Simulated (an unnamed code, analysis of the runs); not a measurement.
# From contact to tunnelling in a linear Pt chain, part 2 of 2

How fast does the current decay across a gap in a linear Pt chain?

unnamed code; DFT PBE, plane waves, PAW; relaxation of a chain's period (the session's first sound run).

So far, conductance of the junction (G₀): step 4 (transmission between the leads, stretch of the bond -0.2 Å …) 3.93; step 5 (stretch of the bond 0.3 Å) 3.72; step 7 (stretch of the bond 0.7 Å) 2.48.

**8. Transmission, stretch of the bond 1.2 Å, k-mesh 1×1×5**

The bond is now opened by 1.2 Å, the other bonds kept.

The cell differs from the one that the last finished run ended in (c 28.918 → 29.418 Å).

input.yaml reads:

```yaml
crystal:
  lattice:
    - [7.5, 0.0, 0.0]
    - [0.0, 7.5, 0.0]
    - [0.0, 0.0, 29.4181942054]
  atoms:
    - { symbol: Pt, position: [0.5, 0.5, 0.0] }
    - { symbol: Pt, position: [0.5, 0.5, 0.079934076] }
    - { symbol: Pt, position: [0.5, 0.5, 0.159868153] }
    - { symbol: Pt, position: [0.5, 0.5, 0.239802229] }
    - { symbol: Pt, position: [0.5, 0.5, 0.319736306] }
    - { symbol: Pt, position: [0.5, 0.5, 0.399670382] }
    - { symbol: Pt, position: [0.5, 0.5, 0.520395541] }
    - { symbol: Pt, position: [0.5, 0.5, 0.600329618] }
    - { symbol: Pt, position: [0.5, 0.5, 0.680263694] }
    - { symbol: Pt, position: [0.5, 0.5, 0.760197771] }
    - { symbol: Pt, position: [0.5, 0.5, 0.840131847] }
    - { symbol: Pt, position: [0.5, 0.5, 0.920065924] }
kpoints:
  mp_grid: { grid: [1, 1, 5] }
scf:
  occupations: { method: fermi_dirac, width: 0.05 }
hamiltonian:
  xc: pbe
output:
  transmission:
    e_range: [-2, 2]
    de: 0.035
    kmesh: [1, 1]
    reduced_basis: true
    leads: [[11, 0]]
  dos: { projected: true, e_range: [-4, 3] }
  write_potential: true
  write_density: true
  volumetric_format: npy
```

Run with:

```sh
> dft run input.yaml --threads 4 --pin off --max-ram 8192MiB --backend cpu --events-out ev --progress --plain --runs-dir out
```

Elapsed: 33 s, on 4 threads of Intel Xeon Platinum 8488C (Sapphire Rapids), shared host; peak memory 3 GiB.

The conductance is 1.08 G₀, with 4 channels a spin open in the lead. The conductance is 0.44 times that of the last run that gave one. The lead's Hamiltonian steps by 6.7 meV, which the program lets pass, though it counts in the error estimate.

**9. Transmission between the leads, stretch of the bond 1.8 Å, k-mesh 1×1×4**

The bond is now opened by 1.8 Å, the other bonds kept.

The cell differs from the one that the last finished run ended in (c 29.418 → 30.018 Å).

input.yaml reads:

```yaml
crystal:
  lattice:
    - [7.5, 0.0, 0.0]
    - [0.0, 7.5, 0.0]
    - [0.0, 0.0, 30.0181942054]
  atoms:
    - { symbol: Pt, position: [0.5, 0.5, 0.0] }
    - { symbol: Pt, position: [0.5, 0.5, 0.078336364] }
    - { symbol: Pt, position: [0.5, 0.5, 0.156672728] }
    - { symbol: Pt, position: [0.5, 0.5, 0.235009092] }
    - { symbol: Pt, position: [0.5, 0.5, 0.313345455] }
    - { symbol: Pt, position: [0.5, 0.5, 0.391681819] }
    - { symbol: Pt, position: [0.5, 0.5, 0.529981817] }
    - { symbol: Pt, position: [0.5, 0.5, 0.608318181] }
    - { symbol: Pt, position: [0.5, 0.5, 0.686654545] }
    - { symbol: Pt, position: [0.5, 0.5, 0.764990908] }
    - { symbol: Pt, position: [0.5, 0.5, 0.843327272] }
    - { symbol: Pt, position: [0.5, 0.5, 0.921663636] }
kpoints:
  mp_grid: { grid: [1, 1, 4] }
scf:
  occupations: { method: fermi_dirac, width: 0.05 }
hamiltonian:
  xc: pbe
output:
  transmission:
    e_range: [-2, 2]
    de: 0.035
    kmesh: [1, 1]
    reduced_basis: true
    leads: [[11, 0]]
  dos: { projected: true, e_range: [-4, 3] }
  write_potential: true
  write_density: true
  volumetric_format: npy
  elf: true
```

Run time: 35 s. Hardware: 4 threads; peak memory 3.1 GiB.

The conductance is 0.356 G₀, with 4 channels a spin open in the lead. The conductance is 0.33 times that of the last run that gave one. The lead's Hamiltonian steps by 16.7 meV, which the program lets pass, though it counts in the error estimate.

**10. Conductance and thermopower from T(E)**

This step: Landauer integrals over the computed T(E), interpolated linearly between its energies (analysis of the runs above).

Numbers from this step:

- conductance at 300 K, interpolated from T(E): 0.3559 G₀
- thermopower at 300 K: -3.729 μV/K
- Lorenz number over L0: 0.9971

T(E) held rigid; rough near sharp steps of T(E). The conductance at 300 K by shift of the leads' level:

shift of the leads' level (eV), conductance at 300 K (G₀) and a bar from the least value:
```
    -1.65      0.062 
    -1.55      0.072 #
    -1.40      0.094 ###
    -1.30      0.108 ####
    -1.20      0.120 #####
    -1.10      0.126 #####
    -0.95      0.132 ######
    -0.85      0.138 ######
    -0.75      0.150 #######
    -0.65      0.170 #########
    -0.50      0.215 #############
    -0.40      0.250 ################
    -0.30      0.285 ###################
    -0.15      0.326 ######################
    -0.05      0.347 ########################
     0.05      0.365 #########################
     0.15      0.379 ###########################
     0.30      0.381 ###########################
     0.40      0.369 ##########################
     0.50      0.358 #########################
     0.65      0.345 ########################
     0.75      0.339 #######################
     0.85      0.337 #######################
     0.95      0.339 #######################
     1.10      0.350 ########################
     1.20      0.360 #########################
     1.30      0.372 ##########################
     1.40      0.384 ###########################
     1.55      0.405 #############################
     1.65      0.420 ##############################
```

T(E) held rigid; rough near sharp steps of T(E). The thermopower at 300 K by shift of the leads' level:

| shift of the leads' level (eV) | thermopower at 300 K (μV/K) |
| --- | --- |
| -1.65 | -9.39 |
| -1.55 | -12.6 |
| -1.45 | -12.6 |
| -1.40 | -11.9 |
| -1.30 | -9.06 |
| -1.20 | -5.37 |
| -1.10 | -2.63 |
| -1.05 | -2.05 |
| -0.95 | -2.65 |
| -0.85 | -4.76 |
| -0.75 | -7.55 |
| -0.65 | -10.3 |
| -0.60 | -11.3 |
| -0.50 | -11.8 |
| -0.40 | -10.4 |
| -0.30 | -8.38 |
| -0.20 | -6.07 |
| -0.15 | -5.13 |
| -0.05 | -3.99 |
| 0.05 | -3.43 |
| 0.15 | -1.92 |
| 0.20 | -0.776 |
| 0.30 | 1.45 |
| 0.40 | 2.39 |
| 0.50 | 2.09 |
| 0.60 | 1.84 |
| 0.65 | 1.60 |
| 0.75 | 0.893 |
| 0.85 | 0.0208 |
| 0.95 | -1.07 |
| 1.05 | -1.78 |
| 1.10 | -1.93 |
| 1.20 | -2.15 |
| 1.30 | -2.33 |
| 1.40 | -2.48 |
| 1.45 | -2.54 |
| 1.55 | -2.64 |
| 1.65 | -2.72 |

The two levels move by half the bias each and T(E) is held rigid. The current from the zero-bias T(E) by bias:

| bias (V) | current from the zero-bias T(E) (μA) |
| --- | --- |
| 0.000 | 0 |
| 0.100 | 2.76 |
| 0.200 | 5.51 |
| 0.300 | 8.25 |
| 0.400 | 11.0 |
| 0.500 | 13.6 |
| 0.600 | 16.3 |
| 0.700 | 18.8 |
| 0.800 | 21.2 |
| 0.900 | 23.6 |
| 1.000 | 25.9 |
| 1.100 | 28.0 |
| 1.200 | 30.1 |
| 1.300 | 32.2 |
| 1.400 | 34.1 |
| 1.500 | 36.0 |
| 1.600 | 37.9 |
| 1.700 | 39.8 |
| 1.800 | 41.6 |
| 1.900 | 43.4 |
| 2.000 | 45.3 |

The thermopower is -3.73 μV/K. The Lorenz ratio is 1.00, where the Wiedemann-Franz law gives 1. Moving the level by up to 0.1 eV either way gives -4.4 to -2.9 μV/K.

**11. Transmission between the leads, stretch of the bond 2.5 Å, k-mesh 1×1×4**

This step: DFT PBE, plane waves, PAW; transmission of a junction in a chain (unnamed code).

The bond is now opened by 2.5 Å, the other bonds kept.

The cell differs from the one that the last finished run ended in (c 30.018 → 30.718 Å).

input.yaml reads:

```yaml
crystal:
  lattice:
    - [7.5, 0.0, 0.0]
    - [0.0, 7.5, 0.0]
    - [0.0, 0.0, 30.7181942054]
  atoms:
    - { symbol: Pt, position: [0.5, 0.5, 0.0] }
    - { symbol: Pt, position: [0.5, 0.5, 0.076551251] }
    - { symbol: Pt, position: [0.5, 0.5, 0.153102501] }
    - { symbol: Pt, position: [0.5, 0.5, 0.229653752] }
    - { symbol: Pt, position: [0.5, 0.5, 0.306205003] }
    - { symbol: Pt, position: [0.5, 0.5, 0.382756253] }
    - { symbol: Pt, position: [0.5, 0.5, 0.540692496] }
    - { symbol: Pt, position: [0.5, 0.5, 0.617243747] }
    - { symbol: Pt, position: [0.5, 0.5, 0.693794997] }
    - { symbol: Pt, position: [0.5, 0.5, 0.770346248] }
    - { symbol: Pt, position: [0.5, 0.5, 0.846897499] }
    - { symbol: Pt, position: [0.5, 0.5, 0.923448749] }
kpoints:
  mp_grid: { grid: [1, 1, 4] }
scf:
  occupations: { method: fermi_dirac, width: 0.05 }
hamiltonian:
  xc: pbe
output:
  transmission:
    e_range: [-2, 2]
    de: 0.035
    kmesh: [1, 1]
    reduced_basis: true
    leads: [[11, 0]]
  dos: { projected: true, e_range: [-4, 3] }
  write_potential: true
  write_density: true
  volumetric_format: npy
```

Wall time 40 s (4 threads); peak memory 3.1 GiB; 2.5 min of CPU time.

The conductance is 0.0813 G₀, with 4 channels a spin open in the lead. The conductance is 0.23 times that of the last run that gave one. The lead's Hamiltonian steps by 21.2 meV, which the program lets pass, though it counts in the error estimate.

**12. The open system, stretch of the bond 3.3 Å, k-mesh 1×1×4**

The bond is now opened by 3.3 Å, the other bonds kept.

The cell differs from the one that the last finished run ended in (c 30.718 → 31.518 Å).

input.yaml, the sections that differ from step 11:

```yaml
crystal:
  lattice:
    - [7.5, 0.0, 0.0]
    - [0.0, 7.5, 0.0]
    - [0.0, 0.0, 31.5181942054]
  atoms:
    - { symbol: Pt, position: [0.5, 0.5, 0.0] }
    - { symbol: Pt, position: [0.5, 0.5, 0.074608214] }
    - { symbol: Pt, position: [0.5, 0.5, 0.149216428] }
    - { symbol: Pt, position: [0.5, 0.5, 0.223824643] }
    - { symbol: Pt, position: [0.5, 0.5, 0.298432857] }
    - { symbol: Pt, position: [0.5, 0.5, 0.373041071] }
    - { symbol: Pt, position: [0.5, 0.5, 0.552350715] }
    - { symbol: Pt, position: [0.5, 0.5, 0.626958929] }
    - { symbol: Pt, position: [0.5, 0.5, 0.701567143] }
    - { symbol: Pt, position: [0.5, 0.5, 0.776175357] }
    - { symbol: Pt, position: [0.5, 0.5, 0.850783572] }
    - { symbol: Pt, position: [0.5, 0.5, 0.925391786] }
# kpoints, scf, hamiltonian, output: as in step 11
```

The job ended after 41 s (4 threads; peak memory 3.2 GiB; 2.5 min of CPU time).

The transmission, one spin by energy, zero at the Fermi level:

| energy (eV) | transmission, one spin |
| --- | --- |
| -2.000 | 4.2e-4 |
| -1.790 | 6.1e-4 |
| -1.615 | 9.4e-4 |
| -1.405 | 0.00162 |
| -1.195 | 0.00251 |
| -0.985 | 0.00294 |
| -0.810 | 0.00336 |
| -0.600 | 0.00486 |
| -0.390 | 0.00783 |
| -0.215 | 0.0106 |
| -0.005 | 0.0132 |
| 0.205 | 0.0164 |
| 0.415 | 0.0161 |
| 0.590 | 0.0167 |
| 0.800 | 0.0181 |
| 1.010 | 0.0204 |
| 1.185 | 0.0231 |
| 1.395 | 0.0275 |
| 1.605 | 0.0333 |
| 1.815 | 0.0409 |

The conductance is 0.0133 G₀, with 4 channels a spin open in the lead. The conductance is 0.16 times that of the last run that gave one. The lead's Hamiltonian steps by 22.5 meV, which the program lets pass, though it counts in the error estimate.

**13. Transmission between the leads, stretch of the bond 4.2 Å, k-mesh 1×1×4**

The bond is now opened by 4.2 Å, the other bonds kept.

The cell differs from the one that the last finished run ended in (c 31.518 → 32.418 Å).

input.yaml, the sections that differ from step 12:

```yaml
crystal:
  lattice:
    - [7.5, 0.0, 0.0]
    - [0.0, 7.5, 0.0]
    - [0.0, 0.0, 32.4181942054]
  atoms:
    - { symbol: Pt, position: [0.5, 0.5, 0.0] }
    - { symbol: Pt, position: [0.5, 0.5, 0.072536927] }
    - { symbol: Pt, position: [0.5, 0.5, 0.145073854] }
    - { symbol: Pt, position: [0.5, 0.5, 0.217610781] }
    - { symbol: Pt, position: [0.5, 0.5, 0.290147708] }
    - { symbol: Pt, position: [0.5, 0.5, 0.362684635] }
    - { symbol: Pt, position: [0.5, 0.5, 0.564778439] }
    - { symbol: Pt, position: [0.5, 0.5, 0.637315365] }
    - { symbol: Pt, position: [0.5, 0.5, 0.709852292] }
    - { symbol: Pt, position: [0.5, 0.5, 0.782389219] }
    - { symbol: Pt, position: [0.5, 0.5, 0.854926146] }
    - { symbol: Pt, position: [0.5, 0.5, 0.927463073] }
# kpoints, scf, hamiltonian, output: as in step 12
```

Elapsed: 45 s, on 4 threads; peak memory 3.3 GiB; 2.7 min of CPU time.

The conductance is 0.00162 G₀, with 4 channels a spin open in the lead. The conductance is 0.12 times that of the last run that gave one. The lead's Hamiltonian steps by 22.8 meV, which the program lets pass, though it counts in the error estimate. The largest term of the program's error estimate is 6 %.

**14. Side by side**

Times are for 4 threads of Intel Xeon Platinum 8488C (Sapphire Rapids), shared host. The runs compared:

| no. | stretch of the bond (Å) | conductance at 300 K (G₀) | time | memory (GiB) |
| --- | --- | --- | --- | --- |
| 1 | -0.2 | 3.926 | 45 s | 2.9 |
| 2 | 0.3 | 3.724 | 32 s | 2.9 |
| 3 | 0.7 | 2.478 | 31 s | 3.0 |
| 4 | 1.2 | 1.082 | 33 s | 3.0 |
| 5 | 1.8 | 0.3559 | 35 s | 3.1 |
| 6 | 2.5 | 0.08130 | 40 s | 3.1 |
| 7 | 3.3 | 0.01334 | 41 s | 3.2 |
| 8 | 4.2 | 0.001622 | 45 s | 3.3 |

The runs together. Transmission against energy, zero at the Fermi level:

| energy (eV) | -0.2 | 0.3 | 1.2 | 1.8 | 3.3 | 4.2 |
| --- | --- | --- | --- | --- | --- | --- |
| -2.0000 | 2.66 | 2.21 | 0.213 | 0.0369 | 4.2e-4 | 2.9e-5 |
| -1.7550 | 2.94 | 2.40 | 0.315 | 0.0625 | 9.7e-4 | 7.8e-5 |
| -1.5100 | 4.37 | 2.65 | 0.366 | 0.0771 | 0.00122 | 1.0e-4 |
| -1.2650 | 5.61 | 3.10 | 0.463 | 0.113 | 0.00224 | 2.0e-4 |
| -1.0550 | 5.75 | 3.52 | 0.505 | 0.128 | 0.00284 | 2.7e-4 |
| -0.9850 | 5.74 | 3.71 | 0.517 | 0.130 | 0.00294 | 2.8e-4 |
| -0.7400 | 5.27 | 4.45 | 0.591 | 0.151 | 0.00370 | 3.8e-4 |
| -0.6000 | 4.61 | 5.37 | 0.668 | 0.182 | 0.00486 | 5.1e-4 |
| -0.4950 | 4.60 | 3.97 | 0.750 | 0.216 | 0.00619 | 6.7e-4 |
| -0.2500 | 3.90 | 3.60 | 0.924 | 0.301 | 0.0101 | 0.00115 |
| -0.0050 | 3.93 | 3.73 | 1.08 | 0.355 | 0.0132 | 0.00160 |
| 0.1000 | 3.93 | 3.74 | 1.11 | 0.374 | 0.0150 | 0.00187 |
| 0.2400 | 3.90 | 3.58 | 1.05 | 0.385 | 0.0165 | 0.00212 |
| 0.4850 | 2.92 | 2.74 | 0.929 | 0.360 | 0.0163 | 0.00214 |
| 0.7650 | 2.73 | 2.28 | 0.761 | 0.338 | 0.0178 | 0.00250 |
| 1.0100 | 1.000 | 0.995 | 0.705 | 0.343 | 0.0204 | 0.00304 |
| 1.2550 | 1.000 | 0.995 | 0.721 | 0.366 | 0.0244 | 0.00387 |
| 1.5000 | 1.000 | 0.996 | 0.743 | 0.397 | 0.0302 | 0.00509 |
| 1.7450 | 1.000 | 0.996 | 0.769 | 0.435 | 0.0381 | 0.00689 |

**15. The trend**

This step: exponential fit of the tunnelling conductance (analysis of the runs above).

A straight line through the logarithm tests for exponential decay.

Conductance of the junction against stretch of one bond:

| stretch of one bond (Å) | conductance of the junction (G₀) |
| --- | --- |
| 1.800 | 0.356 |
| 2.500 | 0.0813 |
| 3.300 | 0.0133 |
| 4.200 | 0.00162 |

Least-squares line through the logarithm of the conductance of the junction (ln values against stretch of one bond). The fit:

| slope | intercept | r.m.s. residual | points |
| --- | --- | --- | --- |
| -2.25 | 3.068 | 0.04525 | 4 |

By hand, from the two widest gaps: β = ln(0.0133 / 0.00162) / 0.9 Å = 2.34 per Å. With G ∝ exp(−2κd), κ = 1.170 Å⁻¹, and a flat barrier of ħ²κ²/2m = 3.81 eV·Å² × κ² = 5.22 eV would give it.

**16. The same system on other settings: output.transmission.reduced_basis = false**

This step: DFT PBE, plane waves, PAW; transmission of a junction in a chain; changed: output.transmission.reduced_basis = false (unnamed code).

The atoms of the transmission run (1.2 Å) are kept and the input is varied, to see whether the result depends on it.

input.yaml reads:

```yaml
crystal:
  lattice:
    - [7.5, 0.0, 0.0]
    - [0.0, 7.5, 0.0]
    - [0.0, 0.0, 29.4181942054]
  atoms:
    - { symbol: Pt, position: [0.5, 0.5, 0.0] }
    - { symbol: Pt, position: [0.5, 0.5, 0.079934076] }
    - { symbol: Pt, position: [0.5, 0.5, 0.159868153] }
    - { symbol: Pt, position: [0.5, 0.5, 0.239802229] }
    - { symbol: Pt, position: [0.5, 0.5, 0.319736306] }
    - { symbol: Pt, position: [0.5, 0.5, 0.399670382] }
    - { symbol: Pt, position: [0.5, 0.5, 0.520395541] }
    - { symbol: Pt, position: [0.5, 0.5, 0.600329618] }
    - { symbol: Pt, position: [0.5, 0.5, 0.680263694] }
    - { symbol: Pt, position: [0.5, 0.5, 0.760197771] }
    - { symbol: Pt, position: [0.5, 0.5, 0.840131847] }
    - { symbol: Pt, position: [0.5, 0.5, 0.920065924] }
kpoints:
  mp_grid: { grid: [1, 1, 5] }
scf:
  occupations: { method: fermi_dirac, width: 0.05 }
hamiltonian:
  xc: pbe
output:
  transmission:
    e_range: [-2, 2]
    de: 0.035
    kmesh: [1, 1]
    reduced_basis: false
    leads: [[11, 0]]
  dos: { projected: true, e_range: [-4, 3] }
  write_potential: true
  write_density: true
  volumetric_format: npy
```

The job ended after 3.4 min (4 threads; peak memory 3.3 GiB; 13 min of CPU time).

This step gave:

```
energy at zero smearing                                      : -150243.2891 eV
transmission at the energy nearest the Fermi level, one spin : 1.083
step of the lead's Hamiltonian                               : 6.7 meV
conductance of the junction                                  : 1.082 G₀
```

Transmission, one spin against energy, zero at the Fermi level:

energy (eV), transmission, one spin and a bar from the least value:
```
    -2.00       0.21 
    -1.90       0.23 #
    -1.79       0.27 ##
    -1.69       0.30 ###
    -1.58       0.34 ####
    -1.48       0.38 ######
    -1.37       0.43 #######
    -1.23       0.47 #########
    -1.12       0.49 #########
    -1.02       0.51 ##########
    -0.92       0.53 ###########
    -0.81       0.56 ############
    -0.70       0.61 #############
    -0.60       0.67 ###############
    -0.49       0.75 ##################
    -0.39       0.82 ####################
    -0.28       0.90 #######################
    -0.18       0.97 #########################
    -0.07       1.04 ############################
    -0.01       1.08 #############################
     0.07       1.11 ##############################
     0.10       1.11 ##############################
     0.17       1.09 #############################
     0.28       1.04 ###########################
     0.38       0.99 ##########################
     0.48       0.93 ########################
     0.59       0.86 ######################
     0.69       0.80 ###################
     0.80       0.75 ##################
     0.91       0.71 #################
     1.01       0.70 ################
     1.11       0.71 #################
     1.22       0.72 #################
     1.36       0.73 #################
     1.47       0.74 ##################
     1.57       0.75 ##################
     1.68       0.76 ##################
     1.78       0.77 ###################
     1.89       0.78 ###################
     1.99       0.80 ###################
```

It took 3.4 min against 33 s for the run it varies, and the conductance is 1.08 G₀ against 1.08 G₀.

The transmission at the energy nearest the Fermi level, one spin, channels at the energy nearest the Fermi level, one spin, step of the lead's Hamiltonian and conductance of the lead as this run defines it stay within 0.2 % plus 0.001 of the run it varies.

**17. What came out**

| Property | Result |
| --- | --- |
| conductance, bond stretched by -0.2 Å | 3.93 G₀ |
| conductance, bond stretched by 0.3 Å | 3.72 G₀ |
| conductance, bond stretched by 0.7 Å | 2.48 G₀ |
| conductance, bond stretched by 1.2 Å | 1.08 G₀ |
| conductance, bond stretched by 1.8 Å | 0.356 G₀ |
| conductance, bond stretched by 2.5 Å | 0.0813 G₀ |
| conductance, bond stretched by 3.3 Å | 0.0133 G₀ |
| conductance, bond stretched by 4.2 Å | 0.00162 G₀ |
| mean slope of −ln G over the 4 widest gaps | 2.25 per Å, one decade in 1.02 Å |

**Reading.** The conductance falls from 3.93 G₀ to 0.00162 G₀ as the bond goes from -0.2 to 4.2 Å of stretch. The fit over the 4 widest gaps begins near contact or bends, so its slope of 2.25 per Å is a mean and no vacuum decay constant. The other bonds were kept at the relaxed length, so the jump to contact of a real chain is absent. Transport is coherent and elastic here: the atoms are frozen, so scattering by vibrations plays no part. Spin-orbit coupling is left out, which matters for the bands of heavy atoms. A junction with open d shells ran without spin, and none was tried there; atoms at the junction may want a moment. The lead's cell of one atom keeps the chain straight and evenly spaced; a zigzag or dimerised form may lie lower.

[Logs are printed without paths, hosts, clocks, repeated set-up lines and the standing remarks that a program may print on its own settings, such as how far it seeks lower states.]

[Hosts, paths, dates, database ids (printed as entryN), source tags and the programs' standing remarks are cut or masked in the printed files.]
